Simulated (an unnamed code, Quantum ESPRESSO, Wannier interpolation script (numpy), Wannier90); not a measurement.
## free-standing triangular Pt monolayer, spacing 2.74 A: anisotropy of the anomalous Hall effect

The moments of free-standing triangular Pt monolayer, spacing 2.74 A are set along different axes. Does the Hall vector follow them, and does its size change?

Main program and level: unnamed code; PBE, plane waves, spinors with spin–orbit coupling; Wannier interpolation.

This is a report of a sequence of runs, with most program output left out.

## (1) Starting point

The cell holds 1 atom: 1 Pt. Its edges and angles: a = 2.740 Å, b = 2.740 Å, c = 14.000 Å, α = 90.0°, β = 90.0°, γ = 120.0°. model lattice. Vacuum lies along c.

 

## (2) Self-consistent run, the unnamed code

Without spin–orbit coupling the anomalous Hall conductivity of a collinear magnet vanishes, so the run uses two-component states. It also sets the energy scale for the windows of the Wannier step. With the coupling on, the direction of the moments lowers the symmetry and decides which components may be finite. A path through the zone is solved too, as a test for the model.

Starting order: parallel moments, majority spin along (0.00, 0.00, 1.00).

input.yaml

```yaml
crystal:
  lattice:
    - [2.74, 0.0, 0.0]
    - [-1.37, 2.37291, 0.0]
    - [0.0, 0.0, 14.0]
  atoms:
    - { symbol: Pt, position: [0.0, 0.0, 0.5], spin: 0.6, spin_axis: [0.0, 0.0, 1.0] }
kpoints:
  mp_grid: { grid: [9, 9, 1] }
  band_path:
    path:
      - [0.0, 0.0, 0.0]
      - [0.4999999689, 4.15e-08, 0.0]
      - [0.3333333126, 0.3333333955, 0.0]
      - [0.0, 0.0, 0.0]
    npoints: 15
scf:
  occupations: { method: fermi_dirac, width: 0.05 }
  n_extra_bands: 10
  max_iter: 120
hamiltonian:
  xc: pbe
  pseudopotentials: { kind: nc_fr }
magnetization:
  noncollinear: true
  spin_orbit: true
basis:
  ecutwfc: 910.0
output:
  write_bands: true
  eigenvalues: true
checkpoint:
  write: ck
```

The run is started by

```bash
$ dft run input.yaml --threads 2 --pin off --max-ram 6144MiB --backend cpu --events-out ev --progress --plain --runs-dir out
```

The job ended after 45 s (2 threads of Intel Xeon at 2.70GHz, shared host; peak memory 0.71 GiB).

Read from the output:

```yaml
fermi_energy: -1.504 eV
magnetization: 0.2151 μB
```

The largest moment ends at 0.18 μB, far under the largest typed one.

The cutoff lies under the one recommended for these potentials, to save time; total energies need not be converged at it.

## (3) Wannier functions

The dense sums are done on a tight-binding model made from this coarse mesh. The frozen window covers the Fermi energy, where the model has to be best; the outer window reaches high to give the trial orbitals states to project on.

Trial orbitals: Pt 6s, Pt 6p and Pt 5d (18 spinor functions). The windows are counted from the Fermi energy of the run before: outer to 38.0 eV above it, frozen to 3.0 eV.

input.yaml, the sections that differ from step 2:

```yaml
kpoints:
  mp_grid: { grid: [9, 9, 1] }
checkpoint:
  read: ck
  post_process_only: true
output:
  wannier:
    kmesh: [6, 6, 1]
    projections:
      - { species: Pt, l: s, shell: 6 }
      - { species: Pt, l: p, shell: 6 }
      - { species: Pt, l: d, shell: 5 }
    seedname: w
    disentanglement: { window: [-8.53, 36.5], frozen_window: [-8.53, 1.5] }
# crystal, scf, hamiltonian, magnetization, basis: as in step 2
```

Wall time 3.8 min (2 threads); peak memory 1.9 GiB.

The run warns that some states missed the solver's threshold; the test on the path below shows whether that reached the model.

The run wrote the overlaps, projections and energies for the next step.

## (4) Interpolation on dense meshes

Now the model is summed over the zone. Several meshes show the convergence; the finer ones use the symmetry of the state to skip equivalent points.

A script picks the subspace from the projections, lowers the spread by a short descent, and takes spin and orbital operators from the orthonormalised projections. Pairs of states closer than 0.02 eV are damped in the spin and orbital sums (the key broadening serves the optics alone). Meshes are rounded to multiples of the Wannier mesh, and the results are averaged over the point group, which imposes its zeros and equalities. The tops of the windows are set anew from the energies on the Wannier mesh. The cell holds 14.0 Å along the normal, vacuum included. Logs give S/cm of that cell; tables and results give the sheet's conductance, and components with a current or field along the normal have no meaning. The axis is that of the majority spin, which the programs print as a positive magnetization.

berry.in

```
seed = w
model = projections
fermi_energy = -1.50416
temperature = 300
threads = 2
electrons = 10
moments = 0.000 -0.000 0.185
meshes = 66 66 1  150 150 1  222 222 1
reduce_mesh = true
outer_window = -8.53 36.05
frozen_window = -8.53 1.50
subspace_iterations = 15
spread_steps = 150
start = atomic
broadening = 0.1
plane = -0.5 -0.5 -0.0  1 0 0  0 1 0
plane_points = 61
node_window = 0.2
node_mesh = 14
tight_binding_limit = true
bands_file = bands.tsv
path = 0 0 0  0.49999997 4.15e-08 0  0.33333331 0.3333334 0  0 0 0
check_window = 1.5
```

The run is started by

```bash
$ python berry.py berry.in
```

It took 16 s on 2 threads; peak memory 0.33 GiB.

The model follows the run's bands within 1.5 eV of the Fermi energy to 9.4 meV r.m.s. and 46 meV at worst, inside the 50 and 400 meV that were set as limits.

On the meshes from coarse to fine the Hall conductance at 300 K reads -1.228, -1.232 and -1.231 e²/h. The last step changes it by under 1 %, so at the Fermi energy the sum has settled for this model.

On the meshes from coarse to fine the spin Hall component z:xy at 300 K reads 2.516, 2.517 and 2.516 (hbar/e) e²/h. The last step changes it by under 1 %, so at the Fermi energy the sum has settled for this model.

T = 300 K, mesh [222, 222, 1]. Anomalous Hall conductivity, xy against shift of the Fermi energy, zero at the neutral filling:

shift of the Fermi energy (eV), anomalous Hall conductivity, xy (e²/h) and a bar from the least value:
```
    -1.50      -0.10 ##############
    -1.40       0.05 ################
    -1.35       0.17 ##################
    -1.25       0.30 ###################
    -1.20       0.13 #################
    -1.10      -0.62 ########
    -1.00      -0.38 ###########
    -0.95       0.00 ###############
    -0.85       0.26 ###################
    -0.75       0.25 ##################
    -0.70       0.25 ##################
    -0.60       0.33 ###################
    -0.55       0.46 #####################
    -0.45       1.10 ############################
    -0.35       1.26 ##############################
    -0.30       0.78 ########################
    -0.20      -0.26 #############
    -0.10      -1.16 ##
    -0.05      -1.34 
     0.00      -1.23 #
     0.05      -0.95 #####
     0.10      -0.64 ########
     0.20      -0.14 ##############
     0.30       0.04 ################
     0.35       0.02 ################
     0.45      -0.14 ##############
     0.55      -0.25 #############
     0.60      -0.26 #############
     0.70      -0.20 #############
     0.75      -0.14 ##############
     0.85      -0.02 ###############
     0.95       0.09 #################
     1.00       0.13 #################
     1.10       0.20 ##################
     1.20       0.25 ##################
     1.25       0.24 ##################
     1.35       0.21 ##################
     1.40       0.19 ##################
     1.50       0.16 #################
```

T = 300 K, mesh [222, 222, 1]. Table of spin Hall conductivity, z:xy by shift of the Fermi energy, zero at the neutral filling:

```csv
shift of the Fermi energy (eV),"spin Hall conductivity, z:xy ((hbar/e) e²/h)"
-1.50,-0.083
-1.35,0.018
-1.20,0.009
-1.05,-0.241
-0.95,0.176
-0.80,1.09
-0.65,1.89
-0.50,2.81
-0.35,3.62
-0.20,3.49
-0.05,2.75
0.00,2.52
0.05,2.29
0.20,1.75
0.35,1.47
0.50,1.41
0.65,1.51
0.80,1.59
0.95,1.55
1.05,1.46
1.20,1.25
1.35,1.02
1.50,0.826
```

## (5) Self-consistent run, the unnamed code

The moments are set along another axis, and the chain is run anew.

Starting order: parallel moments, majority spin along (1.00, 0.00, 0.00).

input.yaml, the sections that differ from step 3:

```yaml
crystal:
  lattice:
    - [2.74, 0.0, 0.0]
    - [-1.37, 2.37291, 0.0]
    - [0.0, 0.0, 14.0]
  atoms:
    - { symbol: Pt, position: [0.0, 0.0, 0.5], spin: 0.6, spin_axis: [1.0, 0.0, 0.0] }
kpoints:
  mp_grid: { grid: [9, 9, 1] }
  band_path:
    path:
      - [0.0, 0.0, 0.0]
      - [0.4999999689, 4.15e-08, 0.0]
      - [0.3333333126, 0.3333333955, 0.0]
      - [0.0, 0.0, 0.0]
    npoints: 15
output:
  write_bands: true
  eigenvalues: true
checkpoint:
  write: ck
# scf, hamiltonian, magnetization, basis: as in step 3
```

The run is started by

```bash
$ dft run input.yaml --threads 2 --pin off --max-ram 6144MiB --backend cpu --events-out ev --progress --plain --runs-dir out
```

It took 83 s on 2 threads; peak memory 0.8 GiB.

This step gave:

- Fermi energy: -1.507 eV
- magnetization: 0.1880 μB

The largest moment ends at 0.16 μB, far under the largest typed one.

## (6) Overlaps and projections

The Wannier step is made anew for this run.

Trial orbitals: Pt 6s, Pt 6p and Pt 5d (18 spinor functions). The windows are counted from the Fermi energy of the run before: outer to 38.0 eV above it, frozen to 3.0 eV.

input.yaml, the sections that differ from step 5:

```yaml
kpoints:
  mp_grid: { grid: [9, 9, 1] }
checkpoint:
  read: ck
  post_process_only: true
output:
  wannier:
    kmesh: [6, 6, 1]
    projections:
      - { species: Pt, l: s, shell: 6 }
      - { species: Pt, l: p, shell: 6 }
      - { species: Pt, l: d, shell: 5 }
    seedname: w
    disentanglement: { window: [-8.53, 36.49], frozen_window: [-8.53, 1.49] }
# crystal, scf, hamiltonian, magnetization, basis: as in step 5
```

Elapsed: 4.6 min, on 2 threads; peak memory 1.9 GiB; 8.9 min of CPU time.

The run wrote the overlaps, projections and energies for the next step.

## (7) Interpolation on dense meshes

The script again builds its own model from the overlaps and sums it.

berry.in

```
seed = w
model = projections
fermi_energy = -1.50748
temperature = 300
threads = 2
electrons = 10
moments = 0.159 0.000 0.000
meshes = 66 66 1  150 150 1  222 222 1
reduce_mesh = true
outer_window = -8.53 36.05
frozen_window = -8.53 1.49
subspace_iterations = 15
spread_steps = 150
start = atomic
l_leaves_out = 2  # p shells of the metals
broadening = 0.2
plane = -0.5 -0.5 -0.0  1 0 0  0 1 0
plane_points = 61
node_window = 0.2
node_mesh = 14
tight_binding_limit = true
bands_file = bands.tsv
path = 0 0 0  0.49999997 4.15e-08 0  0.33333331 0.3333334 0  0 0 0
check_window = 1.5
```

The run is started by

```bash
$ python berry.py berry.in
```

Run time: 20 s. Hardware: 2 threads; peak memory 0.33 GiB; 33 s of CPU time.

The model follows the run's bands within 1.5 eV of the Fermi energy to 9.4 meV r.m.s. and 45 meV at worst, inside the 50 and 400 meV that were set as limits.

The magnetic point group allows no Hall current in the plane, so the Hall and Nernst sums vanish at every filling.

## (8) Side by side

```csv
run,"Hall conductance, xy (e²/h)","miss along the path near the Fermi energy, r.m.s. (eV)",core-minutes
"spin along (0.00, 0.00, 1.00)",-1.23,0.00944,9.7
"spin along (1.00, 0.00, 0.00)",0,0.00937,13
```

## (9) Results

```
Hall conductance, xy, spin along (0.00, 0.00, 1.00) : -1.23 e²/h
Hall conductance, xy, spin along (1.00, 0.00, 0.00) : 0 e²/h
```

In words: The sheet's Hall conductance is -1.23 e²/h with the spin along the normal and 0 e²/h with it in the plane, where the symmetry of this direction forbids it at every filling. The key l_leaves_out is set in some of the runs alone, so the orbital Hall values in their logs rest on different operators. The free energy is lowest for spin along (0.00, 0.00, 1.00), by 0.22 meV a cell; on these meshes that difference is a rough guide at best. Only the intrinsic part is computed; wherever there are carriers, scattering adds side-jump and skew parts of either sign. The moments ended far under the typed ones, so the state and its Hall response may hang strongly on the settings. The atoms were not relaxed.

[Logs and program files are shortened in this print: banners, set-up blocks, solver, clock and traceback lines can be left out without a mark of their own.]

[Logs are printed without paths, hosts, clocks, repeated set-up lines and the standing remarks that a program may print on its own settings, such as how far it seeks lower states.]

[Hosts, paths, dates, database ids (printed as entryN), source tags and the programs' standing remarks are cut or masked in the printed files.]

[Where a cell is said to come from a database of computed structures, the database is the Materials Project.]

[Lattice constants of own cells that a recipe calls measured were typed without a cited source.]

[This study's Quantum ESPRESSO runs used version 7.5.]
